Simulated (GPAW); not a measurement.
# Settings that the conductance of a Rh chain with an O atom bridging one bond needs

Aim: the cheapest settings that leave the conductance of a Rh chain with an O atom bridging one bond unchanged.

Program: GPAW 26.7.0. Level of theory: GPAW LCAO, PAW setups; Landauer transmission from Green's functions with principal layers (ASE), zero bias. Results are calculated unless marked as measured.

**1. The starting structure**

The cell holds 15 atoms: 14 Rh and 1 O. Its edges and angles: a = 9.000 Å, b = 9.000 Å, c = 32.400 Å, α = 90.0°, β = 90.0°, γ = 90.0°. Regions: left lead, 7 atoms (7 Rh); channel, 1 atom (1 O); right lead, 7 atoms (7 Rh). Vacuum lies along a and b. The structure is stacked along c, and the current runs across the ab planes.

**2. The reference run**

All settings start at ordinary values; they are then varied in turn, with meshes following the cell where its length changes.

run.py

```python
import json
import numpy as np
from ase import Atoms
from ase.transport.calculators import TransportCalculator
from gpaw import GPAW, FermiDirac
from gpaw.lcao.tools import get_lcao_hamiltonian
from scipy.linalg import eigh

# The junction with lead layers at both ends, along the third cell vector
device = Atoms(
    ['Rh', 'Rh', 'Rh', 'Rh', 'Rh', 'Rh', 'Rh', 'O', 'Rh', 'Rh', 'Rh', 'Rh', 'Rh', 'Rh', 'Rh'],
    positions=[
        [4.50000, 4.50000, 1.15000],
        [4.50000, 4.50000, 3.45000],
        [4.50000, 4.50000, 5.75000],
        [4.50000, 4.50000, 8.05000],
        [4.50000, 4.50000, 10.35000],
        [4.50000, 4.50000, 12.65000],
        [4.50000, 4.50000, 14.95000],
        [5.58559, 4.50000, 16.20000],
        [4.50000, 4.50000, 17.45000],
        [4.50000, 4.50000, 19.75000],
        [4.50000, 4.50000, 22.05000],
        [4.50000, 4.50000, 24.35000],
        [4.50000, 4.50000, 26.65000],
        [4.50000, 4.50000, 28.95000],
        [4.50000, 4.50000, 31.25000]],
    cell=[[9.0, 0.0, 0.0], [0.0, 9.0, 0.0], [0.0, 0.0, 32.4]],
    pbc=True)

# One principal layer of the lead: the first 5 atoms of the device
lead = Atoms(
    ['Rh', 'Rh', 'Rh', 'Rh', 'Rh'],
    positions=[
        [4.50000, 4.50000, 1.15000],
        [4.50000, 4.50000, 3.45000],
        [4.50000, 4.50000, 5.75000],
        [4.50000, 4.50000, 8.05000],
        [4.50000, 4.50000, 10.35000]],
    cell=[[9.0, 0.0, 0.0], [0.0, 9.0, 0.0], [0.0, 0.0, 11.5]],
    pbc=True)

settings = dict(mode='lcao', basis='dzp', xc='PBE', h=0.18,
                occupations=FermiDirac(0.1), maxiter=250,
                mixer=dict(beta=0.1, nmaxold=8, weight=100.0),
                convergence=dict(density=0.0001))
energies = np.arange(-2, 2 + 1e-9, 0.05)
eta = 0.0001
n1, n2 = 1, 1
# k and -k transmit alike, so half of the mesh across the current serves
mesh = [(i, j) for i in range(n1) for j in range(n2) if (i, j) <= (-i % n1, -j % n2)]
weights = np.array([1 if (i, j) == (-i % n1, -j % n2) else 2 for i, j in mesh]) / (n1 * n2)


def ground_state(atoms, size, txt):
    atoms.calc = GPAW(kpts={'size': size, 'gamma': True}, symmetry={'tolerance': 1e-3}, txt=txt, **settings)
    atoms.get_potential_energy()
    return atoms.calc.get_fermi_level()


def blocks(atoms, fermi, points, nz, cells):
    """H - E_F S and S between cell 0 and the cells above it, at each point across the current."""
    kz = np.arange(nz) / nz
    calc = atoms.calc.fixed_density(kpts=[(*k, z) for k in points for z in kz], symmetry='off', txt=None)
    H, S = get_lcao_hamiltonian(calc)
    H = (H - fermi * S).reshape(len(H), len(points), nz, *S.shape[1:])
    S = S.reshape(H.shape[1:])
    phases = [np.exp(-2j * np.pi * kz * R) / nz for R in cells]
    return [(np.einsum('skzij,z->ksij', H, p), np.einsum('kzij,z->kij', S, p)) for p in phases]


def pair(a, b):
    return np.block([[a, b], [b.T.conj(), a]])


def count_channels(h, s, cells, nk=240):
    """Half the number of times that the lead's bands cross each energy, unfolded to its shortest repeat."""
    b = len(h) // cells
    bands = []
    for k in (np.arange(nk + 1) + 0.5) / nk:
        hk, sk = h[:b, :b].copy(), s[:b, :b].copy()
        for R in range(1, cells):
            phase, block = np.exp(2j * np.pi * k * R), slice(R * b, (R + 1) * b)
            hk += h[:b, block] * phase + (h[:b, block] * phase).T.conj()
            sk += s[:b, block] * phase + (s[:b, block] * phase).T.conj()
        bands.append(eigh(hk, sk, eigvals_only=True))
    below = np.array(bands)[:, :, None] < energies
    return (below[1:] != below[:-1]).sum((0, 1)) / 2


fermi_lead = ground_state(lead, (1, 1, 10), 'lead.txt')
fermi_device = ground_state(device, (1, 1, 3), 'device.txt')
T, channels, eigen, tail, misfit, shifts = [], [], [], 0.0, 0.0, []
for first in range(0, len(mesh), 493):
    points = [(i / n1, j / n2) for i, j in mesh[first:first + 493]]
    (H0k, S0k), (H1k, S1k), (H2k, _) = blocks(lead, fermi_lead, points, 5, range(3))
    [(Hk, Sk)] = blocks(device, fermi_device, points, 2, [0])
    tail = max(tail, abs(H2k).max())
    for H0, S0, H1, S1, H, S in zip(H0k, S0k, H1k, S1k, Hk, Sk):
        n = len(S0)
        # Shift the lead onto the potential of the device's first layer
        shift = ((H[:, 0, 0] - H0[:, 0, 0]) / S0[0, 0]).real.mean()
        shifts.append(shift)
        misfit = max(misfit, abs(H[:, :n, :n] - H0 - shift * S0).max())
        Tk, Ck, Ek = [], [], []
        for s in range(len(H)):
            t = s % len(H0)  # a lead without moments serves both spins
            h1, s1 = pair(H0[t] + shift * S0, H1[t] + shift * S1), pair(S0, S1)
            leads = dict(h1=h1, s1=s1, energies=energies, eta=eta, eta1=eta, eta2=eta)
            calc = TransportCalculator(h=H[s], s=S, eigenchannels=0, **leads)
            Tk.append(calc.get_transmission())
            Ck.append(count_channels(h1, s1, 10))
        T.append(Tk)
        channels.append(Ck)
        eigen.append(Ek)
T, channels = np.array(T), np.array(channels)
mean, open_channels = np.einsum('kse,k->se', T, weights), np.einsum('kse,k->se', channels, weights)

print(f'basis functions: device {len(S)}, principal layer {n}')
print(f'Fermi level: lead {fermi_lead:.4f} eV, device {fermi_device:.4f} eV; lead shifted by {np.mean(shifts):.4f} eV')
print(f'largest coupling past the next layer {tail:.2e} eV, largest misfit of the first layer {misfit:.3f} eV')
print('  E-E_F (eV)   ' + 'T (one spin)  channels')
for e, t, c in zip(energies, mean.T, open_channels.T):
    print(f'{e:10.3f}  ', *[f'{x:11.4e}' for x in t], *[f'{x:9.4f}' for x in c])

kT = 8.617333e-5 * 300
fine = np.linspace(energies[0], energies[-1], 4001)
both = np.exp(np.interp(fine, energies, np.log(np.maximum(mean.sum(0) * 2 / len(mean), 1e-30))))
fermi = lambda mu: 1 / (1 + np.exp(np.clip((fine - mu) / kT, -200, 200)))
slope = fermi(0) * (1 - fermi(0)) / kT
G = np.trapezoid(both * slope, fine) / 2
seebeck = -np.trapezoid(both * slope * fine, fine) / (2 * G * 300) * 1e6
print(f'conductance at 300 K: {G:.5g} G0 a cell; thermopower {seebeck:.4g} uV/K')
bias = [0.1, 0.2, 0.5, 1.0, 1.5, 2.0]
current = [38.74 * np.trapezoid(both * (fermi(V / 2) - fermi(-V / 2)), fine) for V in bias]
for V, I in zip(bias, current):
    print(f'current from the zero-bias T(E) at {V} V: {I:.5g} uA')
zero = abs(energies).argmin()
json.dump(dict(energies=energies.tolist(), T=mean.tolist(), channels=open_channels.tolist(), G=G, seebeck=seebeck,
               bias=bias, current=current, tail=tail, misfit=misfit, shift=np.mean(shifts), n_device=len(S), n_lead=n,
               fermi=[fermi_lead, fermi_device], energy=device.get_potential_energy(),
               moments=device.get_magnetic_moments().tolist(), mesh=mesh, weights=weights.tolist(),
               T_k=T[:, :, zero].tolist(), eigen=np.array(eigen[0]).tolist()), open('result.json', 'w'))
```

Run with:

```console
$ OMP_NUM_THREADS=1 OPENBLAS_NUM_THREADS=1 python run.py
```

Output:

```text
basis functions: device 391, principal layer 135
Fermi level: lead -3.7261 eV, device -3.6962 eV; lead shifted by -0.0011 eV
largest coupling past the next layer 2.07e-04 eV, largest misfit of the first layer 0.053 eV
  E-E_F (eV)   T (one spin)  [channel counts left out]
    -2.000    1.6151e+00
    -1.950    1.6348e+00
    -1.900    1.6554e+00
    -1.850    1.6764e+00
    -1.800    1.6974e+00
    -1.750    1.7177e+00
    -1.700    1.7368e+00
    -1.650    1.7544e+00
    -1.600    1.7710e+00
    -1.550    1.7779e+00
    -1.500    1.5529e+00
    -1.450    1.8428e+00
    -1.400    2.3665e+00
    -1.350    2.6582e+00
    -1.300    2.8329e+00
    -1.250    2.9145e+00
[...]
1.650    7.9949e-01
     1.700    8.4532e-01
     1.750    8.9493e-01
     1.800    9.4360e-01
     1.850    9.8257e-01
     1.900    9.9855e-01
     1.950    9.7657e-01
     2.000    9.0758e-01
conductance at 300 K: 2.604 G0 a cell; thermopower 7.402 uV/K
current from the zero-bias T(E) at 0.1 V: 20.281 uA
current from the zero-bias T(E) at 0.2 V: 41.046 uA
current from the zero-bias T(E) at 0.5 V: 105.32 uA
current from the zero-bias T(E) at 1.0 V: 210.14 uA
current from the zero-bias T(E) at 1.5 V: 310.33 uA
current from the zero-bias T(E) at 2.0 V: 401.44 uA
```

Elapsed: 7.3 min, on 1 thread of Intel Xeon Platinum 8259CL at 2.50GHz (Skylake/Cascade Lake), shared host; peak memory 2 GiB.

This run has no spin polarisation, although Rh can carry a moment.

Numbers from this step:

* conductance: 2.604 G₀
* largest coupling past the next principal layer: 2.07e-4 eV
* largest misfit of the first principal layer: 0.05258 eV
* shift that aligns the lead: -0.001068 eV
* basis functions of the junction: 391
* basis functions of a principal layer: 135
* transmission at the Fermi level (one spin): 2.545

One spin. Transmission, zone mean against energy, zero at the Fermi level:

```csv
energy (eV),"transmission, zone mean"
-2.000,1.62
-1.800,1.70
-1.600,1.77
-1.400,2.37
-1.200,2.95
-1.000,3.08
-0.950,4.20
-0.800,3.46
-0.600,3.51
-0.400,3.33
-0.200,3.25
0.000,2.54
0.200,2.33
0.400,2.05
0.600,1.73
0.800,1.38
1.000,0.962
1.200,0.635
1.400,0.653
1.600,0.759
1.800,0.944
2.000,0.908
```

Not self-consistent under bias; the bias window is split evenly. Current through one cell, from the zero-bias transmission against bias:

```csv
bias (V),"current through one cell, from the zero-bias transmission (μA)"
0.100,20.3
0.200,41.0
0.500,105
1.000,210
1.500,310
2.000,401
```

Couplings past the next layer reach 2.1e-4 eV, small enough to drop; the matrix elements of the cell's first layer differ from the bulk lead's by up to 0.053 eV. That layer keeps its own values in the calculation, and only beyond it is the lead taken as perfect. The Fermi levels of lead and junction count from different zeros of potential, one for each periodic cell; with both set to zero, the small remaining shift is what aligns them. By hand: G = 2.604 × 77.48 μS = 202 μS, a resistance of 4.96 kΩ; at 0.1 V a linear junction would pass 20.2 μA, and the integral over the bias window gives 20.3 μA.

**3. Density threshold: conv = 0.1**

The Hamiltonian is taken from the last density. The density threshold is one of the tests that end the cycle; the energy must settle too, so a loose value may not be the test that decides.

Edit run.py of step 2 so:

```diff
@@ -45,3 +45,3 @@
                 mixer=dict(beta=0.1, nmaxold=8, weight=100.0),
-                convergence=dict(density=0.0001))
+                convergence=dict(density=0.1))
 energies = np.arange(-2, 2 + 1e-9, 0.05)
```

Output:

```text
basis functions: device 391, principal layer 135
Fermi level: lead -3.7371 eV, device -3.7447 eV; lead shifted by -0.0072 eV
largest coupling past the next layer 2.07e-04 eV, largest misfit of the first layer 0.355 eV
  E-E_F (eV)   T (one spin)  [channel counts left out]
    -2.000    1.5610e+00
    -1.950    1.5740e+00
    -1.900    1.5900e+00
    -1.850    1.6094e+00
    -1.800    1.6323e+00
    -1.750    1.6579e+00
    -1.700    1.6852e+00
    -1.650    1.7122e+00
    -1.600    1.7372e+00
    -1.550    1.7584e+00
    -1.500    1.7716e+00
    -1.450    1.7132e+00
    -1.400    1.4594e+00
    -1.350    2.1719e+00
    -1.300    2.5370e+00
    -1.250    2.8253e+00
[...]
1.650    7.4706e-01
     1.700    7.7963e-01
     1.750    8.1830e-01
     1.800    8.6244e-01
     1.850    9.0978e-01
     1.900    9.5514e-01
     1.950    9.8902e-01
     2.000    9.9741e-01
conductance at 300 K: 2.5691 G0 a cell; thermopower 2.807 uV/K
current from the zero-bias T(E) at 0.1 V: 19.966 uA
current from the zero-bias T(E) at 0.2 V: 40.216 uA
current from the zero-bias T(E) at 0.5 V: 97.297 uA
current from the zero-bias T(E) at 1.0 V: 196.68 uA
current from the zero-bias T(E) at 1.5 V: 300.09 uA
current from the zero-bias T(E) at 2.0 V: 394.29 uA
```

Run time: 3.6 min. Hardware: 1 thread; peak memory 2 GiB.

Numbers from this step:

* conductance: 2.569 G₀
* largest misfit of the first principal layer: 0.3551 eV
* shift that aligns the lead: -0.007247 eV
* transmission at the Fermi level (one spin): 2.568

One spin. The transmission, zone mean by energy, zero at the Fermi level:

```csv
energy (eV),"transmission, zone mean"
-2.00,1.56
-1.85,1.61
-1.70,1.69
-1.60,1.74
-1.45,1.71
-1.30,2.54
-1.15,2.92
-1.05,2.88
-0.95,3.94
-0.90,3.39
-0.75,2.98
-0.65,3.77
-0.60,3.63
-0.50,3.20
-0.35,3.63
-0.20,3.03
-0.10,3.04
-0.05,2.50
0.00,2.57
0.05,2.57
0.20,1.99
0.30,2.27
0.35,2.19
0.50,1.86
0.60,1.90
0.75,1.85
0.90,1.51
1.05,0.906
1.15,0.669
1.30,0.656
1.45,0.671
1.60,0.720
1.70,0.780
1.85,0.910
2.00,0.997
```

Not self-consistent under bias; the bias window is split evenly. The current through one cell, from the zero-bias transmission by bias:

```csv
bias (V),"current through one cell, from the zero-bias transmission (μA)"
0.100,20.0
0.200,40.2
0.500,97.3
1.000,197
1.500,300
2.000,394
```

The conductance, 2.57 G₀, lies 1.3 % below that of the base run. The first layer now differs from the lead by 0.36 eV after a shift of -0.0072 eV, a far poorer match of lead and junction than at the start, whatever the conductance shows.

**4. Varying the density threshold: conv = 0.01**

Edit run.py of step 3 so:

```diff
@@ -45,3 +45,3 @@
                 mixer=dict(beta=0.1, nmaxold=8, weight=100.0),
-                convergence=dict(density=0.1))
+                convergence=dict(density=0.01))
 energies = np.arange(-2, 2 + 1e-9, 0.05)
```

Output:

```text
basis functions: device 391, principal layer 135
Fermi level: lead -3.7419 eV, device -3.7053 eV; lead shifted by 0.0032 eV
largest coupling past the next layer 2.07e-04 eV, largest misfit of the first layer 0.116 eV
  E-E_F (eV)   T (one spin)  [channel counts left out]
    -2.000    1.6134e+00
    -1.950    1.6323e+00
    -1.900    1.6524e+00
    -1.850    1.6735e+00
    -1.800    1.6952e+00
    -1.750    1.7171e+00
    -1.700    1.7384e+00
    -1.650    1.7590e+00
    -1.600    1.7792e+00
    -1.550    1.7968e+00
    -1.500    1.7533e+00
    -1.450    1.2157e+00
    -1.400    2.2083e+00
    -1.350    2.5635e+00
    -1.300    2.8031e+00
    -1.250    2.9120e+00
[...]
1.650    7.9422e-01
     1.700    8.3909e-01
     1.750    8.8821e-01
     1.800    9.3733e-01
     1.850    9.7829e-01
     1.900    9.9831e-01
     1.950    9.8221e-01
     2.000    9.1954e-01
conductance at 300 K: 2.5821 G0 a cell; thermopower 6.444 uV/K
current from the zero-bias T(E) at 0.1 V: 20.078 uA
current from the zero-bias T(E) at 0.2 V: 40.496 uA
current from the zero-bias T(E) at 0.5 V: 104.38 uA
current from the zero-bias T(E) at 1.0 V: 211.15 uA
current from the zero-bias T(E) at 1.5 V: 310.63 uA
current from the zero-bias T(E) at 2.0 V: 400.85 uA
```

The job ended after 4.3 min (1 thread; peak memory 2 GiB).

This step gave:

```
conductance                                 : 2.582 G₀
largest misfit of the first principal layer : 0.1164 eV
shift that aligns the lead                  : 0.003244 eV
transmission at the Fermi level (one spin)  : 2.538
```

One spin. Table of transmission, zone mean by energy, zero at the Fermi level:

```csv
energy (eV),"transmission, zone mean"
-2.00,1.61
-1.85,1.67
-1.70,1.74
-1.60,1.78
-1.55,1.80
-1.45,1.22
-1.30,2.80
-1.25,2.91
-1.15,2.94
-1.05,3.20
-0.95,4.10
-0.90,3.40
-0.75,3.09
-0.65,3.49
-0.60,3.48
-0.50,3.35
-0.35,3.44
-0.20,3.30
-0.05,2.71
0.00,2.54
0.05,2.49
0.20,2.22
0.35,2.16
0.50,1.94
0.60,1.79
0.75,1.51
0.90,1.15
1.05,0.822
1.15,0.645
1.30,0.644
1.45,0.674
1.60,0.755
1.70,0.839
1.85,0.978
2.00,0.920
```

Not self-consistent under bias; the bias window is split evenly. Table of current through one cell, from the zero-bias transmission by bias:

```csv
bias (V),"current through one cell, from the zero-bias transmission (μA)"
0.100,20.1
0.200,40.5
0.500,104
1.000,211
1.500,311
2.000,401
```

The conductance, 2.58 G₀, lies 0.8 % below that of the base run.

**5. Varying the density threshold: conv = 0.001**

Edit run.py of step 4 so:

```diff
@@ -45,3 +45,3 @@
                 mixer=dict(beta=0.1, nmaxold=8, weight=100.0),
-                convergence=dict(density=0.01))
+                convergence=dict(density=0.001))
 energies = np.arange(-2, 2 + 1e-9, 0.05)
```

Output:

```text
basis functions: device 391, principal layer 135
Fermi level: lead -3.7252 eV, device -3.6995 eV; lead shifted by -0.0068 eV
largest coupling past the next layer 2.07e-04 eV, largest misfit of the first layer 0.050 eV
  E-E_F (eV)   T (one spin)  [channel counts left out]
    -2.000    1.6164e+00
    -1.950    1.6364e+00
    -1.900    1.6571e+00
[...]
1.950    9.7630e-01
     2.000    9.0730e-01
conductance at 300 K: 2.6015 G0 a cell; thermopower 7.273 uV/K
current from the zero-bias T(E) at 0.1 V: 20.261 uA
current from the zero-bias T(E) at 0.2 V: 41.007 uA
current from the zero-bias T(E) at 0.5 V: 105.13 uA
current from the zero-bias T(E) at 1.0 V: 209.7 uA
current from the zero-bias T(E) at 1.5 V: 309.76 uA
current from the zero-bias T(E) at 2.0 V: 400.93 uA
```

Elapsed: 5.4 min, on 1 thread; peak memory 2 GiB.

One spin. The transmission, zone mean by energy, zero at the Fermi level:

```csv
energy (eV),"transmission, zone mean"
-2.00,1.62
-1.85,1.68
-1.70,1.74
-1.60,1.77
-1.45,1.85
-1.30,2.83
-1.15,2.95
-1.05,3.03
-0.95,4.18
-0.90,3.35
-0.75,3.50
-0.60,3.51
-0.50,3.40
-0.35,3.31
-0.20,3.24
-0.05,2.73
0.00,2.54
0.05,2.50
0.20,2.33
0.35,2.11
0.50,1.88
0.60,1.72
0.75,1.47
0.90,1.12
1.05,0.815
1.15,0.639
1.30,0.639
1.45,0.676
1.60,0.760
1.70,0.846
1.85,0.983
2.00,0.907
```

The conductance equals that of the base run to 0.2 %.

**6. Varying the density threshold: conv = 1e-06**

Edit run.py of step 5 so:

```diff
@@ -45,3 +45,3 @@
                 mixer=dict(beta=0.1, nmaxold=8, weight=100.0),
-                convergence=dict(density=0.001))
+                convergence=dict(density=1e-06))
 energies = np.arange(-2, 2 + 1e-9, 0.05)
```

Output:

```text
basis functions: device 391, principal layer 135
Fermi level: lead -3.7260 eV, device -3.6962 eV; lead shifted by -0.0016 eV
largest coupling past the next layer 2.07e-04 eV, largest misfit of the first layer 0.053 eV
  E-E_F (eV)   T (one spin)  [channel counts left out]
    -2.000    1.6147e+00
    -1.950    1.6342e+00
    -1.900    1.6547e+00
[...]
1.950    9.7685e-01
     2.000    9.0815e-01
conductance at 300 K: 2.6056 G0 a cell; thermopower 7.467 uV/K
current from the zero-bias T(E) at 0.1 V: 20.294 uA
current from the zero-bias T(E) at 0.2 V: 41.079 uA
current from the zero-bias T(E) at 0.5 V: 105.41 uA
current from the zero-bias T(E) at 1.0 V: 210.18 uA
current from the zero-bias T(E) at 1.5 V: 310.39 uA
current from the zero-bias T(E) at 2.0 V: 401.46 uA
```

Run time: 11 min. Hardware: 1 thread; peak memory 2 GiB.

The conductance equals that of the base run to 0.2 %.

**7. Convergence in the density threshold**

The runs and the base run on one axis.

This step: convergence of the conductance (GPAW 26.7.0).

Conductance against log10 of the density threshold:

```csv
log10 of the density threshold,conductance (G₀)
-6.00,2.61
-4.00,2.60
-3.00,2.60
-2.00,2.58
-1.00,2.57
```

(Part 1 of 4 ends here.)

[Logs are printed without paths, hosts, clocks, repeated set-up lines and the standing remarks that a program may print on its own settings, such as how far it seeks lower states.]

[Hosts, paths, dates, database ids (printed as entryN), source tags and the programs' standing remarks are cut or masked in the printed files.]
